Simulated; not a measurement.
# B on Nb(110): change of the work function, part 3 of 4

Wanted: Δφ(θ) for B/Nb(110), starting from the hollow site.

Plane-wave DFT, PBE, built-in PAW.

So far, work function, upper face (eV): step 2 (the clean slab) 4.49; step 3 (37 atoms, coverage 0.111 ML, cell 3x3) 4.61.

### 4. The covered slab, k-mesh 6×6×1, coverage 0.25 ML

System of this step: Nb16B (B/Nb(110)). The cell holds 17 atoms: 16 Nb and 1 B. Its edges and angles: a = 5.716 Å, b = 5.716 Å, c = 26.948 Å, α = 90.0°, β = 90.0°, γ = 70.5°. Vacuum lies along c.

Another coverage, to see how the dipoles act on each other as their distance changes.

input.yaml

```yaml
crystal:
  lattice:
    - [4.6669047558, -3.3, 0.0]
    - [4.6669047558, 3.3, 0.0]
    - [0.0, 0.0, 26.948423305]
  atoms:
    - { symbol: Nb, position: [0.0, 0.0, 0.3339713013] }
    - { symbol: Nb, position: [0.25, 0.25, 0.4205608711] }
    - { symbol: Nb, position: [0.0, 0.0, 0.5082330508] }
    - { symbol: Nb, position: [0.25, 0.25, 0.5917461698] }
    - { symbol: Nb, position: [0.0, 0.5, 0.3339713013] }
    - { symbol: Nb, position: [0.25, 0.75, 0.4205608711] }
    - { symbol: Nb, position: [0.0, 0.5, 0.5082330508] }
    - { symbol: Nb, position: [0.25, 0.75, 0.5917461698] }
    - { symbol: Nb, position: [0.5, 0.0, 0.3339713013] }
    - { symbol: Nb, position: [0.75, 0.25, 0.4205608711] }
    - { symbol: Nb, position: [0.5, 0.0, 0.5082330508] }
    - { symbol: Nb, position: [0.75, 0.25, 0.5917461698] }
    - { symbol: Nb, position: [0.5, 0.5, 0.3339713013] }
    - { symbol: Nb, position: [0.75, 0.75, 0.4205608711] }
    - { symbol: Nb, position: [0.5, 0.5, 0.5082330508] }
    - { symbol: Nb, position: [0.75, 0.75, 0.5917461698] }
    - { symbol: B, position: [0.42, 0.42, 0.6660286987] }
kpoints:
  mp_grid: { grid: [6, 6, 1] }
hamiltonian:
  xc: pbe
scf:
  occupations: { method: fermi_dirac, width: 0.1 }
  convergence: { dr2_threshold: 1.0e-08 }
efield:
  axis: 3
  dipole_correction: true
  ramp_position: 0.97
  ramp_width: 0.06
relax:
  f_tol: 0.02
  max_steps: 60
  constraints: [{ sites: [0, 1, 4, 5, 8, 9, 12, 13] }]
output:
  dos: { projected: true, e_range: [-8, 4] }
  write_potential: true
  write_density: true
  volumetric_format: npy
  elf: true
```

On the command line:

```
dft run input.yaml --threads 4 --pin off --max-ram 16384MiB --backend cpu --events-out ev --progress --plain --runs-dir out
```

Numbers of over 12 decimals in the logs are rounded to 6 here.

Output:

```text
[...]
Crystal: 17 atoms, lattice volume = 830.054 Å³
Basis set: ecut = 420 eV, 16227 PW (Γ), exchange–correlation on 80×80×384 points (8 copies of the dense FFT grid, shifted against one another)
Bands: 127, of which v1, the nominal top of the filled ones, is band 106 counted from 1 (105 counted from 0)
Symmetry: 2 space group operations
[...]
k-points: 13 of 36 (time reversal used)
[...]
SCF iter   1: F=—  HF=-72982.682301 eV  |F-HF|=—  |Δ(HF+E_count)|=         —  Δρ=8.98e-3  dr2=1.34e1  ethr=1.77e-3  p=-0.104 e·Å  D=-2.26e-2 V/Å  ΔV_dip=0.61 eV  dr2_dipole=6.90e-1  V_vac-E_F(+/−)=5.53/4.92 eV  ⟨swp⟩=9.0  Hψ=7886  notcnv=0
[...]
SCF iter  10: F=-72982.316025 eV  HF=-72982.316025 eV  |F-HF|=7.22e-9  |Δ(HF+E_count)|=   2.45e-8  Δρ=3.54e-7  dr2=1.77e-9  ethr=4.74e-12  p=-0.117 e·Å  D=-2.55e-2 V/Å  ΔV_dip=0.69 eV  dr2_dipole=1.41e-10  V_vac-E_F(+/−)=5.21/4.52 eV  ⟨swp⟩=11.3  Hψ=11770  notcnv=0
SCF 1 converged in 10 iterations: F = -72982.316025 eV  dr2 = 1.77e-9
[...]
relax step   1: F+E_penalty+E_count = -72982.31602543 eV  Δ(F+E_penalty+E_count) = +0.000e0 eV  max|allowed force component| = 2.969e0 eV/Å  Δτ_max = 0.0000 Å  (10 SCF iters, accepted)
[...]
SCF iter  10: F=-72983.124305 eV  HF=-72983.124305 eV  |F-HF|=6.91e-9  |Δ(HF+E_count)|=   5.14e-8  Δρ=5.89e-7  dr2=8.21e-9  ethr=4.74e-12  p=-0.113 e·Å  D=-2.46e-2 V/Å  ΔV_dip=0.66 eV  dr2_dipole=4.42e-10  V_vac-E_F(+/−)=5.19/4.52 eV  ⟨swp⟩=8.7  Hψ=12455  notcnv=0
SCF 2 converged in 10 iterations: F = -72983.124305 eV  dr2 = 8.21e-9
[...]
relax step   2: F+E_penalty+E_count = -72983.12430509 eV  Δ(F+E_penalty+E_count) = -8.083e-1 eV  max|allowed force component| = 2.637e0 eV/Å  Δτ_max = 0.1950 Å  (10 SCF iters, accepted)
[...]
SCF iter  10: F=-72983.627534 eV  HF=-72983.627534 eV  |F-HF|=9.50e-9  |Δ(HF+E_count)|=   3.05e-8  Δρ=3.80e-7  dr2=3.07e-9  ethr=4.74e-12  p=-0.105 e·Å  D=-2.29e-2 V/Å  ΔV_dip=0.62 eV  dr2_dipole=6.90e-12  V_vac-E_F(+/−)=5.14/4.52 eV  ⟨swp⟩=9.1  Hψ=10715  notcnv=0
SCF 3 converged in 10 iterations: F = -72983.627534 eV  dr2 = 3.07e-9
relax step   3: F+E_penalty+E_count = -72983.62753444 eV  Δ(F+E_penalty+E_count) = -5.032e-1 eV  max|allowed force component| = 1.340e0 eV/Å  Δτ_max = 0.1950 Å  (10 SCF iters, accepted)
[... from here on, the SCF cycles and remarks between the steps are left out ...]
relax step   4: F+E_penalty+E_count = -72983.90655595 eV  Δ(F+E_penalty+E_count) = -2.790e-1 eV  max|allowed force component| = 6.017e-1 eV/Å  Δτ_max = 0.1947 Å  (9 SCF iters, accepted)
relax step   5: F+E_penalty+E_count = -72984.09548674 eV  Δ(F+E_penalty+E_count) = -1.889e-1 eV  max|allowed force component| = 5.335e-1 eV/Å  Δτ_max = 0.1949 Å  (9 SCF iters, accepted)
relax step   6: F+E_penalty+E_count = -72984.21060700 eV  Δ(F+E_penalty+E_count) = -1.151e-1 eV  max|allowed force component| = 3.044e-1 eV/Å  Δτ_max = 0.1949 Å  (10 SCF iters, accepted)
relax step   7: F+E_penalty+E_count = -72984.25980460 eV  Δ(F+E_penalty+E_count) = -4.920e-2 eV  max|allowed force component| = 1.629e-1 eV/Å  Δτ_max = 0.2000 Å  (10 SCF iters, accepted)
relax step   8: F+E_penalty+E_count = -72984.25420896 eV  Δ(F+E_penalty+E_count) = +5.596e-3 eV  max|allowed force component| = 2.884e-1 eV/Å  Δτ_max = 0.1596 Å  (10 SCF iters, rejected (line search))
relax step   9: F+E_penalty+E_count = -72984.26871709 eV  Δ(F+E_penalty+E_count) = -8.912e-3 eV  max|allowed force component| = 2.289e-2 eV/Å  Δτ_max = 0.0717 Å  (10 SCF iters, accepted)
relax step  10: F+E_penalty+E_count = -72984.26888274 eV  Δ(F+E_penalty+E_count) = -1.656e-4 eV  max|allowed force component| = 2.388e-2 eV/Å  Δτ_max = 0.0113 Å  (7 SCF iters, accepted)
SCF iter   1: F=—  HF=-72984.268977 eV  |F-HF|=—  |Δ(HF+E_count)|=         —  Δρ=1.12e-4  dr2=4.47e-4  ethr=8.02e-7  p=-0.073 e·Å  D=-1.59e-2 V/Å  ΔV_dip=0.43 eV  dr2_dipole=7.07e-5  V_vac-E_F(+/−)=4.97/4.54 eV  ⟨swp⟩=2.0  Hψ=2598  notcnv=0
[...]
SCF iter   6: F=-72984.268936 eV  HF=-72984.268936 eV  |F-HF|=7.31e-9  |Δ(HF+E_count)|=   6.48e-8  Δρ=4.51e-7  dr2=3.18e-9  ethr=4.74e-12  p=-0.073 e·Å  D=-1.59e-2 V/Å  ΔV_dip=0.43 eV  dr2_dipole=3.05e-11  V_vac-E_F(+/−)=4.97/4.54 eV  ⟨swp⟩=10.4  Hψ=11780  notcnv=0
SCF 11 converged in 6 iterations: F = -72984.268936 eV  dr2 = 3.18e-9
relax step  11: F+E_penalty+E_count = -72984.26893613 eV  Δ(F+E_penalty+E_count) = -5.340e-5 eV  max|allowed force component| = 3.495e-3 eV/Å  Δτ_max = 0.0030 Å  (6 SCF iters, accepted)
[...]
SCF converged after 6 iterations
Free energy (F): -72984.268936 eV
[...]
Internal energy: -72983.572968 eV  (E = F + TS)
E sigma→0 (E₀):  -72983.920952 eV
Entropy (-TS):   -0.695968 eV (-40.939 meV/atom)
Fermi energy:    3.329550 eV
Dipole field:    D = -0.015941 V/Å  (p = -0.073125 e·Å, saw-weighted, corrected)
Work function:   Φ+ = 4.9651 eV   Φ− = 4.5355 eV
[...]
--- Forces (eV/Å), atoms counted from 1 ---
  atom   1  Nb     0.00007161    -0.00000000     0.30022456
  atom   2  Nb     0.02816859    -0.00000000    -0.26619217
  atom   3  Nb    -0.00053799     0.00000000     0.00349481
  atom   4  Nb     0.00160107    -0.00000000    -0.00138261
  atom   5  Nb     0.00000108     0.00006684     0.30223898
  atom   6  Nb    -0.00020756    -0.10622565    -0.34499872
  atom   7  Nb    -0.00015652    -0.00006827    -0.00066821
  atom   8  Nb     0.00037178    -0.00018888     0.00025072
  atom   9  Nb     0.00000108    -0.00006684     0.30223898
  atom  10  Nb    -0.00020756     0.10622565    -0.34499872
  atom  11  Nb    -0.00015652     0.00006827    -0.00066821
  atom  12  Nb     0.00037178     0.00018888     0.00025072
  atom  13  Nb    -0.00001186     0.00000000     0.31664451
  atom  14  Nb    -0.02863721     0.00000000    -0.26629207
  atom  15  Nb     0.00025093    -0.00000000     0.00174954
  atom  16  Nb    -0.00105076     0.00000000    -0.00010160
  atom  17  B      0.00012335    -0.00000000    -0.00180491
  max |Σ_I F_I| component: 1.44e-5 eV/Å
--- Band table (eV; the first three rows and the last of 13) ---
  k-point 0: bands = [... 102 lower, 3.4973, 3.5103, 3.6689, 3.8929, 3.9971, 4.1387, 4.2515, 4.7254, ... 17 higher]
  k-point 1: bands = [... 102 lower, 3.3411, 3.4784, 3.5165, 3.6514, 3.8063, 3.9543, 4.1449, 4.3669, ... 17 higher]
  k-point 2: bands = [... 102 lower, 3.0455, 3.0734, 3.1294, 3.3756, 3.4412, 3.5662, 3.6435, 3.6757, ... 17 higher]
  k-point 12: bands = [... 102 lower, 3.0604, 3.0985, 3.2571, 3.4603, 3.4741, 3.4842, 3.4940, 3.5506, ... 17 higher]
--- Relaxed structure (11 steps of the walk, 10 accepted, 0 SCFs on fresh bases) ---
  F+E_penalty+E_count = -72984.26893613 eV   max|allowed force component| = 3.495e-3 eV/Å
  atoms:
    - { symbol: Nb, position: [0.0, 0.0, 0.3339713013] }
    - { symbol: Nb, position: [0.25, 0.25, 0.4205608711] }
    - { symbol: Nb, position: [-6.012717404808589e-6, -6.012717404808587e-6, 0.505753] }
    - { symbol: Nb, position: [0.265024, 0.265024, 0.597247] }
    - { symbol: Nb, position: [-5.551115123125783e-17, 0.5, 0.3339713013] }
    - { symbol: Nb, position: [0.25, 0.75, 0.4205608711] }
    - { symbol: Nb, position: [-1.4766782556629998e-5, 0.499989, 0.508263] }
    - { symbol: Nb, position: [0.225111, 0.774820, 0.592394] }
    - { symbol: Nb, position: [0.5, -5.551115123125783e-17, 0.3339713013] }
    - { symbol: Nb, position: [0.75, 0.25, 0.4205608711] }
    - { symbol: Nb, position: [0.499989, -1.476678255668551e-5, 0.508263] }
    - { symbol: Nb, position: [0.774820, 0.225111, 0.592394] }
    - { symbol: Nb, position: [0.5, 0.5, 0.3339713013] }
    - { symbol: Nb, position: [0.75, 0.75, 0.4205608711] }
    - { symbol: Nb, position: [0.499981, 0.499981, 0.506842] }
    - { symbol: Nb, position: [0.734896, 0.734896, 0.597239] }
    - { symbol: B, position: [0.499951, 0.499951, 0.634241] }
```

It took 9.4 min on 4 threads of Arm Neoverse V1, shared host; peak memory 2.9 GiB; 36 min of CPU time.

Relaxation path:

```
step  energy less that of the first step (eV)  largest force component (eV/Å)
   1                                   0.0000                          2.9685
   2                                  -0.8083                          2.6375
   3                                  -1.3115                          1.3403
   4                                  -1.5905                          0.6017
   5                                  -1.7795                          0.5335
   6                                  -1.8946                          0.3044
   7                                  -1.9438                          0.1629
   8                                  -1.9382                          0.2884
   9                                  -1.9527                          0.0229
  10                                  -1.9529                          0.0239
  11                                  -1.9529                          0.0035
```

Relaxation step 8 was tried and not accepted.

The run keeps the 2 symmetry operations that it works with, so distortions that break them were not tested.

The atoms that moved most (Å):

```csv
atom,dx,dy,dz,length
B17,0.746,0.000,-0.857,1.136
Nb16,-0.141,0.000,0.148,0.204
Nb4,0.140,0.000,0.148,0.204
Nb12,0.000,-0.164,0.017,0.165
Nb8,0.000,0.164,0.017,0.165
Nb3,0.000,0.000,-0.067,0.067
Nb15,0.000,0.000,-0.037,0.037
```

The relaxed structure:

```xyz
17
Lattice="4.6669 -3.3000 0.0000 4.6669 3.3000 0.0000 0.0000 0.0000 26.9484" Properties=species:S:1:pos:R:3
Nb    0.0000    0.0000    9.0000
Nb    2.3335    0.0000   11.3335
Nb   -0.0001    0.0000   13.6292
Nb    2.4737    0.0000   16.0949
Nb    2.3335    1.6500    9.0000
Nb    4.6669    1.6500   11.3335
Nb    2.3333    1.6500   13.6969
Nb    4.6666    1.8140   15.9641
Nb    2.3335   -1.6500    9.0000
Nb    4.6669   -1.6500   11.3335
Nb    2.3333   -1.6500   13.6969
Nb    4.6666   -1.8140   15.9641
Nb    4.6669    0.0000    9.0000
Nb    7.0004    0.0000   11.3335
Nb    4.6667    0.0000   13.6586
Nb    6.8594    0.0000   16.0947
B     4.6665    0.0000   17.0918
```

Numbers from this step:

| Property | Result |
| --- | --- |
| energy at zero smearing | -72983.9210 eV |
| work function, upper face | 4.965 eV |
| work function, lower face | 4.536 eV |
| dipole along the normal | -0.07312 e·Å |
| step between the vacuum levels | 0.4296 eV |

The density of states has structure finer than the step of the table below, so its rows give means over 0.2 eV, whole bins alone (the curve runs from -8 to 1.47 eV). Peaks (eV: height): -1.71: 42.4, -1.59: 34.0, -1.47: 47.7, -1.38: 47.0, -1.14: 29.6, -0.93: 36.4, -0.33: 38.9.

Density of states against energy, zero at the Fermi level; means over each step:

| energy (eV) | density of states (states/eV a cell) |
| --- | --- |
| -7.0 | 0 |
| -6.8 | 0.257 |
| -6.6 | 1.99 |
| -6.4 | 3.23 |
| -6.2 | 3.75 |
| -6.0 | 0 |
| -5.8 | 0 |
| -5.6 | 0 |
| -5.4 | 0.183 |
| -5.2 | 1.04 |
| -5.0 | 1.03 |
| -4.8 | 1.17 |
| -4.6 | 1.23 |
| -4.4 | 1.40 |
| -4.2 | 2.90 |
| -4.0 | 2.70 |
| -3.8 | 4.30 |
| -3.6 | 6.31 |
| -3.4 | 15.1 |
| -3.2 | 16.2 |
| -3.0 | 18.3 |
| -2.8 | 21.7 |
| -2.6 | 22.5 |
| -2.4 | 22.7 |
| -2.2 | 16.0 |
| -2.0 | 15.0 |
| -1.8 | 14.6 |
| -1.6 | 28.1 |
| -1.4 | 35.1 |
| -1.2 | 23.0 |
| -1.0 | 24.9 |
| -0.8 | 18.6 |
| -0.6 | 24.5 |
| -0.4 | 31.2 |
| -0.2 | 23.6 |
| 0.0 | 21.3 |
| 0.2 | 19.3 |
| 0.4 | 15.3 |
| 0.6 | 14.3 |
| 0.8 | 11.7 |
| 1.0 | 12.0 |
| 1.2 | 13.2 |

Projected DOS per atom over height of the atomic layer and energy from the Fermi level. Layers: Nb4 Nb4 Nb4 Nb4 B from below.

Ten even steps from '0' (0.00 states/eV) to '9' (2.28 states/eV), each cell a mean:
```
42231
42232
52243
64461
96662
65562
88773
44544
44443
66553
36531
23321
00100
00000
00000
00000
00000
00003
00015
00000
00000
00000
```
Columns: height of the atomic layer (Å) from 9 to 17.1 (not evenly spaced); rows upwards: energy from the Fermi level (eV) from -7.96 to 1.45.

Electrostatic potential energy in the ca plane at fractional y = 0.500, with atoms of Nb and B within 0.2 Å of it. With pseudopotentials it is smooth inside the atoms' cores, unlike the true potential.

Ten even steps from '0' (-66 eV) to '9' (8 eV), each cell a mean:
```
00058999999730005899999999999999999999999999
43479999999864347999999999999999999999999999
87899999999988789999889999999999999999999999
88999998999999899999889999999999999999999999
77889999999987789999999999999999999999999999
43479999999863347999998779999999999999999999
00058999999730015899985237999999999999999999
00048999999720005899984126999999999999999999
10268999999841126899986458999999999999999999
65689999999976568999998889999999999999999999
88899998999998889999899999999999999999999999
88899998999998889999889999999999999999999999
65689999999986568999889999999999999999999999
10268999999851026899999999999999999999999999
00048999999730004899999999999999999999999999
```
Columns run along c (16.0 Å, from fractional 0.32 to 0.91 of the cell; values clipped at the 3rd and 97th percentile), rows up along a (5.7 Å). Atoms in or near the plane, at fractional coordinates: Nb at (0.33, 0.00), Nb at (0.51, 0.00), Nb at (0.33, 0.50), Nb at (0.51, 0.50), B at (0.63, 0.50).

Valence density in the ca plane at fractional y = 0.500, with atoms of Nb and B within 0.2 Å of it. It is the smooth field of the valence electrons, not physical close to the nuclei.

Ten steps, logarithmic in the rise over the least value, from '0' (0.0 e/Å³) to '9' (5.0 e/Å³), each cell a mean:
```
99974333333589997433332211000000000000000000
88754333333468875333333211000000000000000000
55543334433345544334443221000000000000000000
44433334433334443334444322100000000000000000
55543334433345543333444432100000000000000000
88754333333468875333445553210000000000000000
99974333333589996433455554310000000000000000
99975333333589997433455554310000000000000000
99864333333479986333445554210000000000000000
67643333333456764333445543210000000000000000
44433334433334443333444432100000000000000000
44433334433334443334443321100000000000000000
67643333333356764333443211000000000000000000
99864333333479986433333211000000000000000000
99985333333589997433332211000000000000000000
```
Columns run along c (16.0 Å, from fractional 0.32 to 0.91 of the cell), rows up along a (5.7 Å). Atoms in or near the plane, at fractional coordinates: Nb at (0.33, 0.00), Nb at (0.51, 0.00), Nb at (0.33, 0.50), Nb at (0.51, 0.50), B at (0.63, 0.50).

ELF in the ca plane at fractional y = 0.500, with atoms of Nb and B within 0.2 Å of it. It is the smooth field of the valence electrons, not physical close to the nuclei.

Ten even steps from '0' (0.00) to '9' (0.81), each cell a mean:
```
86863554453378686245433443210000000000000000
88733543344247873344323333210000000000000000
34334533345433333443333444310000000000000000
33345433345543334553334676531000000000000000
34334533345423333443347999752100000000000000
88733543344247863234468999863100000000000000
86863554454387685234675237763100000000000000
74873554454386486235673015763100000000000000
88853543354268884234577678863100000000000000
56433543345335642343458999853100000000000000
33345433345533234543345788642000000000000000
33345433345533334553333455421000000000000000
56423543345335642343323333210000000000000000
98853543344268884244333333210000000000000000
73873554453387387245444443210000000000000000
```
Columns run along c (16.0 Å, from fractional 0.32 to 0.91 of the cell), rows up along a (5.7 Å). Atoms in or near the plane, at fractional coordinates: Nb at (0.33, 0.00), Nb at (0.51, 0.00), Nb at (0.33, 0.50), Nb at (0.51, 0.50), B at (0.63, 0.50).

The relaxation took 11 steps and lowered the energy by 2.0 eV; the largest force on the free atoms ends at 0.0035 eV/Å.

By hand: a sheet of dipoles makes a step −p/(ε₀A) in the electron's potential. With e/ε₀ = 180.95 V·Å, p = -0.07312 e·Å and A = 30.80 Å², that is −180.95 × (-0.07312) / 30.80 = +0.430 eV, and the two vacuum levels of the run differ by +0.430 eV.

The covered face has 4.97 eV, +0.47 eV against the clean one; the bare back face has moved by +0.01 eV, a measure of how thin the slab is.

(Part 3 of 4 ends here.)

[Logs are printed without paths, hosts, clocks, repeated set-up lines and the standing remarks that a program may print on its own settings, such as how far it seeks lower states.]

[Hosts, paths, dates, database ids (printed as entryN), source tags and the programs' standing remarks are cut or masked in the printed files.]

[Maps of the electrostatic potential energy from the program leave out the sawtooth potential of an applied field or a dipole correction, so their vacuum need not be flat; planar profiles and work functions include it.]
